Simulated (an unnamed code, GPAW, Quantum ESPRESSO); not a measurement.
# Simulated XPS, UPS and emission spectra of SnSe2, part 7 of 8

Aim: the valence spectrum of SnSe2 from He I to hard X-rays, and which orbitals make each feature.

unnamed code, Quantum ESPRESSO 7.5 and GPAW 26.7.0; DFT, PBEsol, plane-wave PAW, default files, scalar-relativistic (the session's first sound run).

So far. Step 4 (With LDA): At this level the gap is 0.59 eV on the path. Step 5 (Quantum ESPRESSO: self-consistent run): At this level the gap is 0.69 eV on the k-mesh of the self-consistent run, which can miss the band edges.

## 8. Quantum ESPRESSO: bands

Level of this step: DFT, PBEsol, plane waves, ultrasoft GBRV pseudopotentials, scalar-relativistic (Quantum ESPRESSO).

The bands are solved at chosen points on the fixed potential.

Contents of bands.in:

```
&control
  calculation = 'bands'
  prefix = 'pes'
  outdir = './tmp'
  pseudo_dir = './pp'
  verbosity = 'high'
/
&system
  ibrav = 0
  nat = 3
  ntyp = 2
  ecutwfc = 40.0
  ecutrho = 200.0
  occupations = 'smearing'
  nbnd = 23
  smearing = 'fd'
  degauss = 0.00147
/
&electrons
  conv_thr = 3e-09
  mixing_beta = 0.5
  electron_maxstep = 120
  diago_full_acc = .true.
/
ATOMIC_SPECIES
Sn 118.7100 sn_pbesol_v1.4.uspp.F.UPF
Se 78.9710 se_pbesol_v1.uspp.F.UPF
CELL_PARAMETERS angstrom
 3.811000000 0.000000000 0.000000000
 -1.905500000 3.300422814 0.000000000
 0.000000000 0.000000000 6.136000000
ATOMIC_POSITIONS crystal
Sn 0.000000000 0.000000000 0.000000000
Se 0.666666667 0.333333333 0.751000000
Se 0.333333333 0.666666667 0.249000000
K_POINTS crystal
93
 0.00000000 0.00000000 0.00000000 1
 0.05000000 0.00000000 0.00000000 1
 0.10000000 0.00000000 0.00000000 1
 0.15000000 0.00000000 0.00000000 1
 0.20000000 0.00000000 0.00000000 1
 0.25000000 0.00000000 0.00000000 1
 ! [... 85 more points ...]
 0.33333300 0.33333300 0.05000000 1
 0.33333300 0.33333300 0.00000000 1
```

Launch:

```sh
$ OMP_NUM_THREADS=1 mpirun -n 2 pw.x -nk 2 -in bands.in > bands.out
```

What it wrote:

```text
[banner, memory and clock lines left out]
Program PWSCF v.7.5 starts

          URL

     Atomic positions and unit cell read from directory:
     ./tmp/pes.save/

     Message from routine setup:
     using ibrav=0 with symmetry is DISCOURAGED, use correct ibrav instead

     G-vector sticks info

     bravais-lattice index     =            0
     lattice parameter (alat)  =       7.2017  a.u.
     unit-cell volume          =     520.8234 (a.u.)^3
     number of atoms/cell      =            3
     number of atomic types    =            2
     number of electrons       =        26.00
     number of Kohn-Sham states=           23
     kinetic-energy cutoff     =      40.0000  Ry
     charge density cutoff     =     200.0000  Ry
     Exchange-correlation= SLA  PW   PSX  PSC
                           (   1   4  10   8   0   0   0)

     celldm(1)=   7.201746  celldm(2)=   0.000000  celldm(3)=   0.000000
     celldm(4)=   0.000000  celldm(5)=   0.000000  celldm(6)=   0.000000

     crystal axes: (cart. coord. in units of alat)
               a(1) = (   1.000000   0.000000   0.000000 )
               a(2) = (  -0.500000   0.866025   0.000000 )
               a(3) = (   0.000000   0.000000   1.610076 )

     reciprocal axes: (cart. coord. in units 2 pi/alat)
               b(1) = (  1.000000  0.577350 -0.000000 )
               b(2) = (  0.000000  1.154701  0.000000 )
               b(3) = (  0.000000 -0.000000  0.621089 )

     PseudoPot. # 1 for Sn read from file:
     ./pp/sn_pbesol_v1.4.uspp.F.UPF
     Pseudo is Ultrasoft + core correction, Zval = 14.0
     Generated by new atomic code, or converted to UPF format
     Using radial grid of  891 points,  6 beta functions with:
                l(1) =   0
                l(2) =   0
                l(3) =   1
                l(4) =   1
                l(5) =   2
                l(6) =   2
     Q(r) pseudized with  8 coefficients,  rinner =    1.350   1.350   1.350
                                                       1.350   1.350

     PseudoPot. # 2 for Se read from file:
     ./pp/se_pbesol_v1.uspp.F.UPF
     Pseudo is Ultrasoft + core correction, Zval =  6.0
     Generated by new atomic code, or converted to UPF format
     Using radial grid of  877 points,  6 beta functions with:
                l(1) =   0
                l(2) =   0
                l(3) =   1
                l(4) =   1
                l(5) =   2
                l(6) =   2
     Q(r) pseudized with  8 coefficients,  rinner =    1.300   1.300   1.300
                                                       1.300   1.300

     atomic species   valence    mass     pseudopotential
     Sn               14.00   118.71000     Sn( 1.00)
     Se                6.00    78.97100     Se( 1.00)

     12 Sym. Ops., with inversion, found

                                    s                        frac. trans.

      isym =  1     identity

 cryst.   s( 1) = (     1          0          0      )
                  (     0          1          0      )
                  (     0          0          1      )

 cart.    s( 1) = (  1.0000000  0.0000000  0.0000000 )
                  (  0.0000000  1.0000000  0.0000000 )
                  (  0.0000000  0.0000000  1.0000000 )

      isym =  2     180 deg rotation - cart. axis [1,0,0]

 cryst.   s( 2) = (     1          0          0      )
                  (    -1         -1          0      )
                  (     0          0         -1      )

 cart.    s( 2) = (  1.0000000  0.0000000  0.0000000 )
                  (  0.0000000 -1.0000000  0.0000000 )
                  (  0.0000000  0.0000000 -1.0000000 )

      isym =  3     120 deg rotation - cryst. axis [0,0,1]

 cryst.   s( 3) = (     0          1          0      )
                  (    -1         -1          0      )
                  (     0          0          1      )

 cart.    s( 3) = ( -0.5000000 -0.8660254  0.0000000 )
                  (  0.8660254 -0.5000000  0.0000000 )
                  (  0.0000000  0.0000000  1.0000000 )

      isym =  4     120 deg rotation - cryst. axis [0,0,-1]

 cryst.   s( 4) = (    -1         -1          0      )
                  (     1          0          0      )
                  (     0          0          1      )

 cart.    s( 4) = ( -0.5000000  0.8660254  0.0000000 )
                  ( -0.8660254 -0.5000000  0.0000000 )
                  (  0.0000000  0.0000000  1.0000000 )

      isym =  5     180 deg rotation - cryst. axis [0,1,0]

 cryst.   s( 5) = (    -1         -1          0      )
[...]
cart.    s( 5) = ( -0.5000000 -0.8660254  0.0000000 )
[...]
isym =  6     180 deg rotation - cryst. axis [1,1,0]

 cryst.   s( 6) = (     0          1          0      )
[...]
cart.    s( 6) = ( -0.5000000  0.8660254  0.0000000 )
[...]
isym =  7     inversion

 cryst.   s( 7) = (    -1          0          0      )
[...]
cart.    s( 7) = ( -1.0000000  0.0000000  0.0000000 )
[...]
isym =  8     inv. 180 deg rotation - cart. axis [1,0,0]

 cryst.   s( 8) = (    -1          0          0      )
[...]
cart.    s( 8) = ( -1.0000000  0.0000000  0.0000000 )
[...]
isym =  9     inv. 120 deg rotation - cryst. axis [0,0,1]

 cryst.   s( 9) = (     0         -1          0      )
[...]
cart.    s( 9) = (  0.5000000  0.8660254  0.0000000 )
[...]
isym = 10     inv. 120 deg rotation - cryst. axis [0,0,-1]

 cryst.   s(10) = (     1          1          0      )
[...]
cart.    s(10) = (  0.5000000 -0.8660254  0.0000000 )
[...]
isym = 11     inv. 180 deg rotation - cryst. axis [0,1,0]

 cryst.   s(11) = (     1          1          0      )
                  (     0         -1          0      )
                  (     0          0          1      )

 cart.    s(11) = (  0.5000000  0.8660254  0.0000000 )
                  (  0.8660254 -0.5000000  0.0000000 )
                  (  0.0000000  0.0000000  1.0000000 )

      isym = 12     inv. 180 deg rotation - cryst. axis [1,1,0]

 cryst.   s(12) = (     0         -1          0      )
                  (    -1          0          0      )
                  (     0          0          1      )

 cart.    s(12) = (  0.5000000 -0.8660254  0.0000000 )
                  ( -0.8660254 -0.5000000  0.0000000 )
                  (  0.0000000  0.0000000  1.0000000 )

   Cartesian axes

     site n.     atom                  positions (alat units)
         1        Sn     tau(   1) = (   0.0000000   0.0000000   0.0000000  )
[...]
k(   92) = (   0.3333330   0.3333330   0.0500000), wk =   0.0215054
        k(   93) = (   0.3333330   0.3333330   0.0000000), wk =   0.0215054

     Dense  grid:    24869 G-vectors     FFT dimensions: (  36,  36,  54)

     Smooth grid:    17837 G-vectors     FFT dimensions: (  30,  30,  48)

     The potential is recalculated from file :
     ./tmp/pes.save/charge-density

     Starting wfcs are   17 randomized atomic wfcs +    6 random wfcs

     Band Structure Calculation
     Davidson diagonalization with overlap

     Computing kpt #:     1  of    47 on this pool

     Computing kpt #:     2  of    47 on this pool

     Computing kpt #:     3  of    47 on this pool

     Computing kpt #:     4  of    47 on this pool

     Computing kpt #:     5  of    47 on this pool

     Computing kpt #:     6  of    47 on this pool

     Computing kpt #:     7  of    47 on this pool

     Computing kpt #:     8  of    47 on this pool

     Computing kpt #:     9  of    47 on this pool

     Computing kpt #:    10  of    47 on this pool

     Computing kpt #:    11  of    47 on this pool

     Computing kpt #:    12  of    47 on this pool

     Computing kpt #:    13  of    47 on this pool

     Computing kpt #:    14  of    47 on this pool

     Computing kpt #:    15  of    47 on this pool

     Computing kpt #:    16  of    47 on this pool

[...]
Computing kpt #:    40  of    47 on this pool

     Computing kpt #:    41  of    47 on this pool

     Computing kpt #:    42  of    47 on this pool

     Computing kpt #:    43  of    47 on this pool

     Computing kpt #:    44  of    47 on this pool

     Computing kpt #:    45  of    47 on this pool

     Computing kpt #:    46  of    47 on this pool

     Computing kpt #:    47  of    47 on this pool

     ethr =  1.15E-11,  avg # of iterations = 72.8

     End of band structure calculation

          k = 0.0000 0.0000 0.0000 (  2237 PWs)   bands (ev):

   -14.6663 -14.6663 -14.6257 -14.6105 -14.6105  -7.5120  -5.7201   0.4084
     5.8214   5.8214   6.1321   6.1321   6.5252   7.5141   9.3642  11.1060
    11.1060  14.5586  15.4239  15.4239  16.0001  16.5349  17.2700

          k = 0.0500 0.0289 0.0000 (  2241 PWs)   bands (ev):

   -14.6675 -14.6653 -14.6249 -14.6111 -14.6103  -7.4867  -5.7030   0.4145
     5.4275   5.6674   6.0053   6.2299   6.5435   7.8059   9.5551  10.9964
    11.1609  14.6773  15.0416  15.4602  15.9860  16.4761  17.1011

          k = 0.1000 0.0577 0.0000 (  2241 PWs)   bands (ev):

   -14.6714 -14.6626 -14.6228 -14.6128 -14.6098  -7.4111  -5.6535   0.4279
     4.7299   5.3905   5.6095   6.3468   6.5446   8.3438   9.9477  10.8324
    11.3123  14.4094  14.9037  15.5478  15.8149  16.2252  16.9498

          k = 0.1500 0.0866 0.0000 (  2221 PWs)   bands (ev):

   -14.6778 -14.6588 -14.6202 -14.6142 -14.6085  -7.2868  -5.5765   0.4324
     4.0129   5.0879   5.1106   6.4091   6.5102   8.7436  10.0971  11.0987
    11.5213  13.8443  14.7999  15.6544  15.8518  16.1433  17.0345

          k = 0.2000 0.1155 0.0000 (  2215 PWs)   bands (ev):

   -14.6862 -14.6546 -14.6211 -14.6115 -14.6063  -7.1170  -5.4807   0.3968
     3.3746   4.6049   4.7895   6.4196   6.4362   8.7451  10.2067  11.6726
    11.7308  13.3812  14.5668  15.8172  16.0574  16.2855  17.3731

          k = 0.2500 0.1443 0.0000 (  2213 PWs)   bands (ev):

   -14.6959 -14.6510 -14.6241 -14.6061 -14.6028  -6.9067  -5.3787   0.2796
     2.8784   4.1478   4.5139   6.3099   6.3937   8.4691  10.3794  11.8875
    12.1667  13.0455  14.6266  16.0318  16.1239  16.8551  17.9026

          k = 0.3000 0.1732 0.0000 (  2228 PWs)   bands (ev):

   -14.7058 -14.6484 -14.6273 -14.6003 -14.5983  -6.6644  -5.2875   0.0592
     2.5453   3.7891   4.2741   6.1197   6.3487   8.1586  10.4394  11.9694
    12.3199  13.0168  15.0161  16.0987  16.6195  17.5466  18.5627

          k = 0.3500 0.2021 0.0000 (  2230 PWs)   bands (ev):

   -14.7149 -14.6468 -14.6301 -14.5950 -14.5934  -6.4033  -5.2269  -0.2259
     2.3264   3.5772   4.0793   5.8715   6.2994   7.9090  10.3925  11.9903
    12.1637  13.2806  15.5399  16.3147  17.2881  18.3245  18.8593

          k = 0.4000 0.2309 0.0000 (  2244 PWs)   bands (ev):

[...]
12.0001  13.5340  15.9787  16.6903  18.0736  18.7216  19.0314

          k = 0.4500 0.2598 0.0000 (  2222 PWs)   bands (ev):

[...]
11.9635  13.6964  16.2737  17.0225  18.6178  18.8596  19.1915

          k = 0.5000 0.2887 0.0000 (  2232 PWs)   bands (ev):

[...]
11.9564  13.7515  16.3918  17.1298  18.5599  19.2268  19.2776

          k = 0.4833 0.3175 0.0000 (  2236 PWs)   bands (ev):

[...]
12.1279  13.7501  16.3620  17.1194  18.5817  19.1255  19.2292

          k = 0.4667 0.3464 0.0000 (  2228 PWs)   bands (ev):

[...]
12.3438  13.7458  16.2726  17.0801  18.6065  18.8857  19.1647

          k = 0.4500 0.3753 0.0000 (  2228 PWs)   bands (ev):

[...]
12.5545  13.7376  16.1252  16.9868  18.5345  18.6221  19.2430

          k = 0.4333 0.4041 0.0000 (  2234 PWs)   bands (ev):

[...]
12.7519  13.7243  15.9258  16.8070  18.3792  18.4213  19.4669

          k = 0.4167 0.4330 0.0000 (  2222 PWs)   bands (ev):

[...]
12.9336  13.7048  15.6858  16.5315  18.2062  18.3085  19.3412

[...]
k = 0.3333 0.5773 0.2174 (  2232 PWs)   bands (ev):

[...]
12.9261  14.3779  15.4103  15.4103  16.0661  17.6252  17.6252

          k = 0.3333 0.5773 0.1863 (  2220 PWs)   bands (ev):

[...]
13.0679  14.2661  15.3365  15.3365  16.4213  17.6900  17.6900

          k = 0.3333 0.5773 0.1553 (  2214 PWs)   bands (ev):

[...]
13.2138  14.1648  15.2497  15.2497  16.8317  17.7412  17.7412

          k = 0.3333 0.5773 0.1242 (  2220 PWs)   bands (ev):

[...]
13.3522  14.0753  15.1531  15.1531  17.2907  17.7629  17.7629

          k = 0.3333 0.5773 0.0932 (  2232 PWs)   bands (ev):

   -14.6880 -14.6880 -14.6072 -14.6072 -14.5912  -5.3609  -5.3609  -1.0185
     2.6408   2.6408   3.0569   5.2235   5.2236   8.0973  12.6406  12.6406
    13.4760  13.9967  15.0504  15.0504  17.7484  17.7485  17.7908

          k = 0.3333 0.5773 0.0621 (  2235 PWs)   bands (ev):

   -14.6880 -14.6880 -14.6072 -14.6072 -14.5912  -5.3626  -5.3625  -1.0257
     2.7089   2.7089   3.1018   5.0924   5.0924   7.9826  12.8895  12.8896
    13.5810  13.9274  14.9505  14.9506  17.7091  17.7091  18.3183

          k = 0.3333 0.5773 0.0311 (  2217 PWs)   bands (ev):

   -14.6880 -14.6880 -14.6072 -14.6072 -14.5913  -5.3636  -5.3636  -1.0303
     2.7561   2.7561   3.1313   5.0061   5.0061   7.9100  13.0663  13.0663
    13.6634  13.8678  14.8719  14.8719  17.6694  17.6694  18.8337

          k = 0.3333 0.5773 0.0000 (  2223 PWs)   bands (ev):

   -14.6880 -14.6880 -14.6072 -14.6072 -14.5913  -5.3639  -5.3639  -1.0319
     2.7730   2.7730   3.1415   4.9759   4.9759   7.8852  13.1315  13.1315
    13.7025  13.8364  14.8408  14.8409  17.6530  17.6530  19.1286

     XML data file, pseudopotentials, collected wavefunctions

```

Numbers from this step:

```yaml
gap_on_the_path: 0.6447 eV
least_direct_gap_on_the_path: 0.9889 eV
valence_top_on_path: 3.00e-4 eV
```

The electronic bands at the labelled points (eV, zero at the valence-band maximum; v1 is the highest filled band, c1 the lowest empty one):

| point | v4 | v3 | v2 | v1 | c1 | c2 | c3 | c4 |
| --- | --- | --- | --- | --- | --- | --- | --- | --- |
| Γ | -0.75 | -0.44 | -0.44 | -0.04 | 0.94 | 2.79 | 4.54 | 4.54 |
| halfway | -2.42 | -2.06 | -0.26 | -0.17 | 1.90 | 3.81 | 5.32 | 5.60 |
| M | -2.98 | -2.75 | -1.27 | -0.35 | 1.05 | 3.65 | 5.29 | 5.39 |
| halfway | -3.40 | -2.94 | -1.34 | -1.29 | 1.46 | 5.18 | 5.18 | 6.37 |
| K | -3.80 | -3.43 | -1.59 | -1.59 | 1.32 | 6.56 | 6.56 | 7.13 |
| halfway | -3.51 | -1.48 | -1.33 | -0.20 | 2.12 | 4.85 | 5.03 | 5.62 |
| Γ | -0.75 | -0.44 | -0.44 | -0.04 | 0.94 | 2.79 | 4.54 | 4.54 |
| halfway | -0.80 | -0.80 | -0.35 | -0.35 | 1.83 | 2.80 | 4.40 | 4.40 |
| A | -0.84 | -0.84 | -0.28 | -0.28 | 2.34 | 2.76 | 4.26 | 4.26 |
| halfway | -1.91 | -1.81 | -1.49 | -0.46 | 1.61 | 4.37 | 5.61 | 5.69 |
| L | -2.58 | -2.06 | -0.90 | -0.75 | 0.76 | 4.12 | 4.71 | 5.70 |
| halfway | -3.67 | -2.83 | -0.66 | -0.47 | 1.68 | 4.55 | 5.21 | 5.55 |
| H | -4.31 | -3.81 | -0.42 | -0.42 | 2.47 | 4.61 | 4.61 | 6.12 |
| halfway | -2.86 | -1.96 | -0.98 | -0.88 | 2.16 | 4.44 | 5.74 | 5.85 |
| A | -0.84 | -0.84 | -0.28 | -0.28 | 2.34 | 2.76 | 4.26 | 4.26 |
| jump to L | -2.58 | -2.06 | -0.90 | -0.75 | 0.76 | 4.12 | 4.71 | 5.70 |
| halfway | -2.67 | -2.60 | -0.86 | -0.55 | 0.69 | 3.86 | 5.52 | 5.80 |
| M | -2.98 | -2.75 | -1.27 | -0.35 | 1.05 | 3.65 | 5.29 | 5.39 |
| jump to H | -4.31 | -3.81 | -0.42 | -0.42 | 2.47 | 4.61 | 4.61 | 6.12 |
| halfway | -4.09 | -3.63 | -1.01 | -1.01 | 1.85 | 5.49 | 5.49 | 6.64 |
| K | -3.80 | -3.43 | -1.59 | -1.59 | 1.32 | 6.56 | 6.56 | 7.13 |

The path shows an indirect gap of 0.65 eV (valence top between K and Γ, conduction bottom between L and M). The least direct gap is 0.99 eV.

(Part 7 of 8 ends here.)

[Logs are printed without paths, hosts, clocks, repeated set-up lines and the standing remarks that a program may print on its own settings, such as how far it seeks lower states.]

[Hosts, paths, dates, database ids (printed as entryN), source tags and the programs' standing remarks are cut or masked in the printed files.]

[Maps of the electrostatic potential energy from the unnamed code leave out the sawtooth potential of an applied field or a dipole correction, so their vacuum need not be flat; work functions include it.]

[Peak lists hold at most the 14 tallest peaks of each spectrum; further lines can be left out.]
